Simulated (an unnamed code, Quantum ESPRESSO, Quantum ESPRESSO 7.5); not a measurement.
**Screening and band shifts of 1T-SnS2, 1 layer**

Wanted: polarisability and gap of 1T-SnS2, 1 layer against a perpendicular field.

Program: Quantum ESPRESSO 7.5. Level of theory: plane-wave DFT, vdW-DF-cx, GBRV ultrasoft pseudopotentials made under PBE (geometry and cross-check by the unnamed code with PAW datasets; geometry under PBE). Results are calculated unless marked as measured.

## 1. The structure

The cell holds 3 atoms: 2 S and 1 Sn. Its edges and angles: a = 3.700 Å, b = 3.700 Å, c = 18.815 Å, α = 90.0°, β = 90.0°, γ = 120.0°. It derives from SnS2. Vacuum lies along c.

## 2. Relaxation with the unnamed code

The geometry comes first, from a plane-wave PAW code, so that the later runs on this slab share one structure.

input.yaml

```yaml
crystal:
  lattice:
    - [3.7, 0.0, 0.0]
    - [-1.85, 3.204293994, 0.0]
    - [0.0, 0.0, 18.8151668427]
  atoms:
    - { symbol: S, position: [0.6666666667, 0.3333333333, 0.451763201] }
    - { symbol: Sn, position: [0.0, 0.0, 0.5] }
    - { symbol: S, position: [0.3333333333, 0.6666666667, 0.548236799] }
kpoints:
  mp_grid: { grid: [12, 12, 1] }
hamiltonian:
  xc: pbe
scf:
  occupations: { method: fermi_dirac, width: 0.05 }
  convergence: { dr2_threshold: 1.0e-08 }
efield:
  axis: 3
  dipole_correction: true
  ramp_position: 0.97
  ramp_width: 0.04
relax:
  f_tol: 0.01
  cell: { fix: [c, alpha, beta] }
output:
  write_potential: true
  write_density: true
  volumetric_format: npy
```

Launch:

```
$ dft run input.yaml --threads 4 --pin off --max-ram 8192MiB --backend cpu --events-out ev --progress --plain --runs-dir out
```

Numbers of over 12 decimals in the logs are rounded to 6 here.

The program printed:

```text
Warning: relax.cell: scf.convergence.dr2_threshold = 1e-8 eV is looser than the 3e-10 eV advised for a relaxation that steers and ends on the stress (1e-10 eV for each atom of the cell: 3). What an SCF threshold leaves in a stress goes as its square root, and in the free energy as the threshold itself, and one threshold admits the most on a small cell: [figures from the program's tests cut] Set scf.convergence.dr2_threshold to 3e-10 eV or tighter. The threshold is an SCF's pass mark: one that does not reach it within its budget of iterations ends unconverged, or closes short of it on a stop that the run arms, and scf.convergence.dr2_threshold's page says what that costs each kind of run
Engine: dft, aarch64-unknown-linux-gnu
Pseudopotentials: kind: paw
Pseudopotential: S, paw, valence charge 6, recommended cutoff 420 eV (normal), S.paw
Pseudopotential: Sn, paw, valence charge 14, recommended cutoff 420 eV (normal), Sn.paw
Functional definition: PBE
  parameter kappa = 0.804
  parameter beta = 0.066725
  exchange = pbe_x(kappa = kappa, mu = beta*pi^2/3)
  correlation = pbe_c(beta = beta)
Crystal: 3 atoms, lattice volume = 223.071 Å³
Basis set: ecut = 420 eV, 4383 PW (Γ), exchange–correlation on 50×50×256 points (8 copies of the dense FFT grid, shifted against one another)
Bands: 17, of which v1, the nominal top of the filled ones, is band 13 counted from 1 (12 counted from 0)
Symmetry: 6 space group operations
k-points: 19 of 144 (time reversal used)
Non-local potential: S, projectors of the file, l = 0: 2, l = 1: 2, l = 2: 2
Non-local potential: Sn, projectors of the file, l = 0: 2, l = 1: 2, l = 2: 2, l = 3: 2
PAW form: soft (Blöchl's): semilocal exchange-correlation on the pseudo side does not see the compensation charge
PAW one-centre angular grid: S, 110 points (default); XC on 64 Gauss nodes
PAW one-centre angular grid: Sn, 590 points (default); XC on 64 Gauss nodes
Initial density: superposition of atomic densities (neutral atoms: chi_scale 0, normalization atom), corrected by the library's trained network
Initial wavefunctions: pseudopotential atomic-orbital guess
Functional: x = pbe(κ = 0.804, μ = 0.219515), c = pbe(β = 0.066725)
SCF iter   1: F=—  HF=-7825.867877 eV  |F-HF|=—  |Δ(HF+E_count)|=         —  Δρ=2.54e-3  dr2=2.21e-2  ethr=1.77e-3  p=0.000 e·Å  D=4.06e-5 V/Å  ΔV_dip=-0.00 eV  dr2_dipole=4.44e-9  V_vac-E_F(+/−)=5.21/5.21 eV  ⟨swp⟩=10.9  Hψ=2753  notcnv=0
efield: sawtooth ramp at fractional position 0.9700 (set: `efield.ramp_position`, or a place that a band, a saddle search or an elastic batch's reference lends), width 0.0400; the density the first Hamiltonian is built on has a dipole p = 0.000 e·Å; the dipole correction subtracts the counter field D = 4.06e-5 V/Å, which shifts the + side's vacuum level by -0.00 eV against the − side's; the planar-averaged density in the ramp window peaks in size at 6.5e-6 e/Å³
preconditioner: auto → none  [insulator: Δε(μ)=1.723 eV  Ē_g=17.018 eV  σ=0.050 eV  W_gap=1.00  n_scr=10 (ndim 8)  ℏωp=12.7 eV  f_vac=0.704  D(μ)=0.00/eV (n_scr^D=0)  ε∞_Penn≈1.6]
SCF iter   2: F=—  HF=-7825.859545 eV  |F-HF|=—  |Δ(HF+E_count)|=   8.33e-3  Δρ=9.50e-4  dr2=3.05e-3  ethr=8.49e-5  p=-0.000 e·Å  D=-1.83e-6 V/Å  ΔV_dip=0.00 eV  dr2_dipole=5.62e-9  V_vac-E_F(+/−)=5.01/5.01 eV  ⟨swp⟩=2.5  Hψ=682  notcnv=0
SCF iter   3: F=—  HF=-7825.858744 eV  |F-HF|=—  |Δ(HF+E_count)|=   8.01e-4  Δρ=4.72e-4  dr2=2.93e-4  ethr=1.17e-5  p=0.000 e·Å  D=3.52e-5 V/Å  ΔV_dip=-0.00 eV  dr2_dipole=1.69e-8  V_vac-E_F(+/−)=5.06/5.06 eV  ⟨swp⟩=2.0  Hψ=469  notcnv=0
SCF iter   4: F=—  HF=-7825.859042 eV  |F-HF|=—  |Δ(HF+E_count)|=   2.98e-4  Δρ=9.02e-5  dr2=1.19e-5  ethr=1.13e-6  p=-0.000 e·Å  D=-1.16e-4 V/Å  ΔV_dip=0.00 eV  dr2_dipole=3.07e-7  V_vac-E_F(+/−)=5.05/5.05 eV  ⟨swp⟩=2.1  Hψ=514  notcnv=0
SCF iter   5: F=—  HF=-7825.859150 eV  |F-HF|=—  |Δ(HF+E_count)|=   1.07e-4  Δρ=3.22e-5  dr2=1.39e-5  ethr=4.56e-8  p=0.000 e·Å  D=3.62e-4 V/Å  ΔV_dip=-0.01 eV  dr2_dipole=2.92e-6  V_vac-E_F(+/−)=5.05/5.05 eV  ⟨swp⟩=3.5  Hψ=689  notcnv=0
SCF iter   6: F=—  HF=-7825.859149 eV  |F-HF|=—  |Δ(HF+E_count)|=   1.03e-6  Δρ=1.36e-5  dr2=1.53e-6  ethr=4.56e-8  p=-0.000 e·Å  D=-1.12e-4 V/Å  ΔV_dip=0.00 eV  dr2_dipole=2.90e-7  V_vac-E_F(+/−)=5.05/5.05 eV  ⟨swp⟩=2.8  Hψ=561  notcnv=0
SCF iter   7: F=—  HF=-7825.859193 eV  |F-HF|=—  |Δ(HF+E_count)|=   4.41e-5  Δρ=3.92e-6  dr2=5.85e-8  ethr=5.87e-9  p=-0.000 e·Å  D=-2.06e-5 V/Å  ΔV_dip=0.00 eV  dr2_dipole=9.72e-9  V_vac-E_F(+/−)=5.05/5.05 eV  ⟨swp⟩=2.1  Hψ=388  notcnv=0
SCF iter   8: F=-7825.859193 eV  HF=-7825.859193 eV  |F-HF|=1.27e-10  |Δ(HF+E_count)|=   7.53e-8  Δρ=7.78e-7  dr2=1.95e-9  ethr=3.85e-11  p=-0.000 e·Å  D=-4.50e-6 V/Å  ΔV_dip=0.00 eV  dr2_dipole=3.47e-10  V_vac-E_F(+/−)=5.05/5.05 eV  ⟨swp⟩=11.1  Hψ=2508  notcnv=0
SCF 1 converged in 8 iterations: F = -7825.859193 eV  dr2 = 1.95e-9
  greatest PAW one-centre occupation: 0.994 electrons in one spin orbital (limit 2), on the Sn atom at site 1 (counted from 0), in its partial waves of l = 2
relax step   1: F+E_penalty+E_count = -7825.85919286 eV  Δ(F+E_penalty+E_count) = +0.000e0 eV  max|allowed force component| = 6.203e0 eV/Å  Δτ_max = 0.0000 Å  P = +11.866 GPa  Ω = 223.071 Å³  fix = [c, alpha, beta]  reactions: c +8.090 GPa  (8 SCF iters, accepted)
Crystal: 3 atoms, lattice volume = 230.435 Å³
Basis set: ecut = 420 eV, 4515 PW (Γ), exchange–correlation on 50×50×256 points (8 copies of the dense FFT grid, shifted against one another)
Initial density: handed on by an earlier stage of this run
Initial wavefunctions: those handed on with the density
iter 1 solved again at ethr=6.75e-4 eV; its pass at ethr=3.10e-3 eV (dr2=1.76e-1 eV) is discarded
SCF iter   1: F=—  HF=-7828.223513 eV  |F-HF|=—  |Δ(HF+E_count)|=         —  Δρ=6.80e-3  dr2=1.74e-1  ethr=6.75e-4  p=-0.000 e·Å  D=-4.59e-6 V/Å  ΔV_dip=0.00 eV  dr2_dipole=6.34e-10  V_vac-E_F(+/−)=5.12/5.12 eV  ⟨swp⟩=1.4  Hψ=2670  notcnv=0
efield: sawtooth ramp at fractional position 0.9700 (set: `efield.ramp_position`, or a place that a band, a saddle search or an elastic batch's reference lends), width 0.0400; the density the first Hamiltonian is built on has a dipole p = -0.000 e·Å; the dipole correction subtracts the counter field D = -4.59e-6 V/Å, which shifts the + side's vacuum level by +0.00 eV against the − side's; the planar-averaged density in the ramp window peaks in size at 5.0e-8 e/Å³
[...]
SCF 3 converged in 9 iterations: F = -7829.199008 eV  dr2 = 2.62e-9
relax step   3: F+E_penalty+E_count = -7829.19900778 eV  Δ(F+E_penalty+E_count) = -1.020e0 eV  max|allowed force component| = 1.651e0 eV/Å  Δτ_max = 0.1945 Å  P = +1.897 GPa  Ω = 230.082 Å³  energy of the carried Pulay correction = -1.209e-3 eV  fix = [c, alpha, beta]  reactions: c +2.994 GPa  (9 SCF iters, accepted)
[...]
relax step   4: F+E_penalty+E_count = -7829.47645847 eV  Δ(F+E_penalty+E_count) = -2.775e-1 eV  max|allowed force component| = 8.240e-2 eV/Å  Δτ_max = 0.1946 Å  P = +0.028 GPa  Ω = 221.482 Å³  energy of the carried Pulay correction = +2.792e-4 eV  fix = [c, alpha, beta]  reactions: c -0.162 GPa  (9 SCF iters, accepted)
[...]
relax step   5: F+E_penalty+E_count = -7829.47790617 eV  Δ(F+E_penalty+E_count) = -1.448e-3 eV  max|allowed force component| = 2.349e-2 eV/Å  Δτ_max = 0.0146 Å  P = +0.060 GPa  Ω = 223.020 Å³  energy of the carried Pulay correction = +8.840e-6 eV  fix = [c, alpha, beta]  reactions: c +0.065 GPa  (7 SCF iters, accepted)
[...]
relax step   6: F+E_penalty+E_count = -7829.47781064 eV  Δ(F+E_penalty+E_count) = +9.553e-5 eV  max|allowed force component| = 1.425e-2 eV/Å  Δτ_max = 0.0016 Å  P = -0.038 GPa  Ω = 223.736 Å³  energy of the carried Pulay correction = -1.164e-4 eV  fix = [c, alpha, beta]  reactions: c -0.015 GPa  (7 SCF iters, accepted)
[...]
relax step   7: F+E_penalty+E_count = -7829.47793402 eV  Δ(F+E_penalty+E_count) = -1.234e-4 eV  max|allowed force component| = 4.656e-5 eV/Å  Δτ_max = 0.0004 Å  P = +0.004 GPa  Ω = 223.389 Å³  energy of the carried Pulay correction = -5.569e-5 eV  fix = [c, alpha, beta]  reactions: c +0.016 GPa  (7 SCF iters, accepted)
Initial wavefunctions: pseudopotential atomic-orbital guess (no wavefunctions were taken with the density)
iter 1 solved again at ethr=1.79e-6 eV; its pass at ethr=3.10e-3 eV (dr2=4.65e-4 eV) is discarded
SCF iter   1: F=—  HF=-7829.477851 eV  |F-HF|=—  |Δ(HF+E_count)|=         —  Δρ=3.18e-6  dr2=1.09e-8  ethr=1.79e-6  p=0.000 e·Å  D=2.48e-6 V/Å  ΔV_dip=-0.00 eV  dr2_dipole=2.02e-10  V_vac-E_F(+/−)=6.01/6.01 eV  ⟨swp⟩=3.2  Hψ=3029  notcnv=0
efield: sawtooth ramp at fractional position 0.9700 (set: `efield.ramp_position`, or a place that a band, a saddle search or an elastic batch's reference lends), width 0.0400; the density the first Hamiltonian is built on has a dipole p = 0.000 e·Å; the dipole correction subtracts the counter field D = 2.48e-6 V/Å, which shifts the + side's vacuum level by -0.00 eV against the − side's; the planar-averaged density in the ramp window peaks in size at 9.0e-8 e/Å³
eigensolver tolerance schedule: the retry pair's looser diagonalisation over-reported the residual by 42807.08 of it (diagonalisation noise at an unbounded share of the residual, at the tolerance the schedule requests for it); recorded, not acted on — ethr = c·dr2/N_el stays at c = 1.0e-1
preconditioner: auto → none  [insulator: Δε(μ)=1.574 eV  Ē_g=15.885 eV  σ=0.050 eV  W_gap=1.00  n_scr=10 (ndim 8)  ℏωp=12.7 eV  f_vac=0.655  D(μ)=0.00/eV (n_scr^D=0)  ε∞_Penn≈1.6]
SCF iter   2: F=—  HF=-7829.477964 eV  |F-HF|=—  |Δ(HF+E_count)|=   1.13e-4  Δρ=2.30e-6  dr2=1.37e-8  ethr=4.18e-11  p=-0.000 e·Å  D=-6.56e-6 V/Å  ΔV_dip=0.00 eV  dr2_dipole=1.97e-9  V_vac-E_F(+/−)=6.01/6.01 eV  ⟨swp⟩=4.4  Hψ=1043  notcnv=0
SCF iter   3: F=-7829.477964 eV  HF=-7829.477964 eV  |F-HF|=1.65e-7  |Δ(HF+E_count)|=   3.55e-8  Δρ=1.38e-6  dr2=8.56e-9  ethr=3.85e-11  p=0.000 e·Å  D=6.66e-6 V/Å  ΔV_dip=-0.00 eV  dr2_dipole=1.89e-9  V_vac-E_F(+/−)=6.01/6.01 eV  ⟨swp⟩=9.1  Hψ=2496  notcnv=0
SCF 8 converged in 3 iterations: F = -7829.477964 eV  dr2 = 8.56e-9
relax step   8: F+E_penalty+E_count = -7829.47796438 eV  Δ(F+E_penalty+E_count) = -3.036e-5 eV  max|allowed force component| = 9.457e-5 eV/Å  Δτ_max = 0.0000 Å  P = -0.012 GPa  Ω = 223.389 Å³  fix = [c, alpha, beta]  reactions: c -0.000 GPa  stress off target by 1.76e-2 GPa on what of the cell is left free  SCF on the basis re-selected at this cell (its energy is not comparable with the rows above)  (3 SCF iters)
basis re-selected at this cell: Δ(F+E_penalty+E_count) = -3.036e-5 eV, ΔP = -0.016 GPa vs the last step (what re-selecting the basis moved, of the pressure what is left beyond the Pulay correction that the steps carried, after the strain that the cell walked since its last selection, with what the two solves' SCF thresholds leave and, on support functions, any second-order correction that the steps lacked; it is no m [...]
WARN: The input density's exchange-correlation potential varies sharply where the density is thin. Do not read a vacuum level from v_tot or v_xc, or from such a field of the output density. On a cell that repeats whose density bears no net charge and no dipole along the vacuum's axis use v_es (v_loc + v_h of the components); under efield.dipole_correction with no amplitude use v_es + v_field, which holds any external [...]
SCF converged after 3 iterations
Free energy (F): -7829.477964 eV
Harris-Foulkes:  -7829.477964 eV  (|F-HF|=1.65e-7)
Internal energy: -7829.477964 eV  (E = F + TS)
E sigma→0 (E₀):  -7829.477964 eV
Entropy (-TS):   -0.000000 eV (-0.000 meV/atom)
Fermi energy:    -2.013856 eV
Dipole field:    D = -0.000049 V/Å  (p = -0.000060 e·Å, saw-weighted, corrected)
Work function:   Φ+ = 6.0133 eV   Φ− = 6.0124 eV
Levels:          The Fermi level and band energies are counted from a zero that moves with the ramp; work functions are not
--- Per-component energies (eV) ---
  E_band       = -354.857112
  E_kinetic    = 399.061879
  E_local      = -11250.859182  (includes V_loc(G=0)·N_el)
  E_nonlocal   = 26.838111
  E_hartree    = 5556.346453
  E_xc         = -574.010460
  E_vxc        = -267.777090  (∫ρ·V_xc dr)
  E_paw        = -5343.128382  (= ΣΔE_a)
  E_vpaw       = -374.812620  (= ΣTr[D̂ρ^β])
  E_aug_tail   = 0.000003  (compensation charges beyond the density's cutoff)
  E_efield     = 0.000000  (sawtooth field / dipole correction)
  E_vefield    = 0.000238  (∫n·V_field dr)
  E_ewald      = 3356.273614
  E_smearing   = -0.000000  (= −TS)
  E_closure    = -0.000000  (closes the sum)
  Σ components = -7829.477964   (vs F -7829.477964, Δ=0.00e0)
--- Forces (eV/Å), atoms counted from 1 ---
  atom   1  S      0.00000000     0.00000000     0.00004554
  atom   2  Sn     0.00000000     0.00000000    -0.00009056
  atom   3  S      0.00000000    -0.00000000     0.00005705
  max |Σ_I F_I| component: 1.20e-5 eV/Å
--- Stress (GPa, compression-positive) ---
       -0.017582       0.000000       0.000000
        0.000000      -0.017582       0.000000
        0.000000       0.000000      -0.000013
  P = ⅓ Tr σ = -0.0117 GPa (-0.117 kbar)
--- Band table (eV; the first three rows and the last of 19) ---
  k-point 0: bands = [... 9 lower, -3.3029, -3.3029, -2.9346, -2.9346, -0.5208, 0.9598, 2.5670, 2.5670]
  k-point 1: bands = [... 9 lower, -3.5300, -3.5273, -3.2115, -2.8605, -0.2235, 1.3494, 2.4360, 2.7338]
  k-point 2: bands = [... 9 lower, -3.9379, -3.8545, -3.4495, -2.8338, 0.0191, 1.8007, 2.7804, 3.1334]
  k-point 18: bands = [... 9 lower, -6.2512, -5.8327, -3.3940, -3.3940, -0.1733, 3.3576, 3.3576, 4.6344]
--- Relaxed structure (7 steps of the walk, 7 accepted, 1 SCFs on fresh bases) ---
  F+E_penalty+E_count = -7829.47796438 eV   max|allowed force component| = 9.457e-5 eV/Å   (the final SCF, on the basis selected at the relaxed cell)
  cell:  # Å, volume = 223.3888 Å³
    - [3.702639, 0, 0]
    - [-1.851319, 3.206579, 0]
    - [0, 0, 18.8151668427]
  atoms:
    - { symbol: S, position: [0.666667, 0.333333, 0.421448] }
    - { symbol: Sn, position: [0, 0, 0.500000] }
    - { symbol: S, position: [0.333333, 0.666667, 0.578552] }
```

Run time: 11 s. Hardware: 4 threads of Arm Neoverse V2, shared host; peak memory 0.47 GiB; 43 s of CPU time.

Step by step:

```
step  energy less that of the first step (eV)  largest force component (eV/Å)  pressure (GPa)  volume (Å³)
   1                                   0.0000                          6.2031           11.87       223.07
   2                                  -2.3200                          3.5980            5.38       230.44
   3                                  -3.3398                          1.6508            1.90       230.08
   4                                  -3.6173                          0.0824            0.03       221.48
   5                                  -3.6187                          0.0235            0.06       223.02
   6                                  -3.6186                          0.0142           -0.04       223.74
   7                                  -3.6187                          0.0000            0.00       223.39
  8*                                  -3.6188                          0.0001           -0.01       223.39
```

Relaxation steps marked * repeat the geometry before them on a plane-wave basis chosen anew for their cell, so energy and pressure can jump there.

```
cell as run  before  after  change
      a (Å)   3.700  3.703  +0.1 %
      b (Å)   3.700  3.703  +0.1 %
```

The atoms that moved most (Å, along periodic axes as changes of fractional coordinates times the final cell, across vacuum about the mean position):

```
atom     dx     dy      dz  length
  S1  0.000  0.000  -0.570   0.570
  S3  0.000  0.000   0.570   0.570
```

Final coordinates:

```xyz
3
Lattice="3.7026 0.0000 0.0000 -1.8513 3.2066 0.0000 0.0000 0.0000 18.8152" Properties=species:S:1:pos:R:3
S     1.8513    1.0689    7.9296
Sn    0.0000    0.0000    9.4076
S     0.0000    2.1377   10.8856
```

Numbers from this step:

| Item | Value |
| --- | --- |
| free energy | -7829.4780 eV |
| Fermi energy | -2.014 eV |
| gap by band count | 1.574 eV |
| symmetry operations | 6 |
| dipole along the normal | -6.01e-5 e·Å |
| vacuum level at the upper face over a Fermi level inside the gap | 6.013 eV |
| vacuum level at the lower face over a Fermi level inside the gap | 6.012 eV |

(Part 1 of 6 ends here.)

[Logs are printed without paths, hosts, clocks, repeated set-up lines and the standing remarks that a program may print on its own settings, such as how far it seeks lower states.]

[Hosts, paths, dates, database ids (printed as entryN), source tags and the programs' standing remarks are cut or masked in the printed files.]

[Maps of the electrostatic potential energy from the unnamed code leave out the sawtooth potential of an applied field or a dipole correction, so their vacuum need not be flat; planar profiles and work functions include it.]
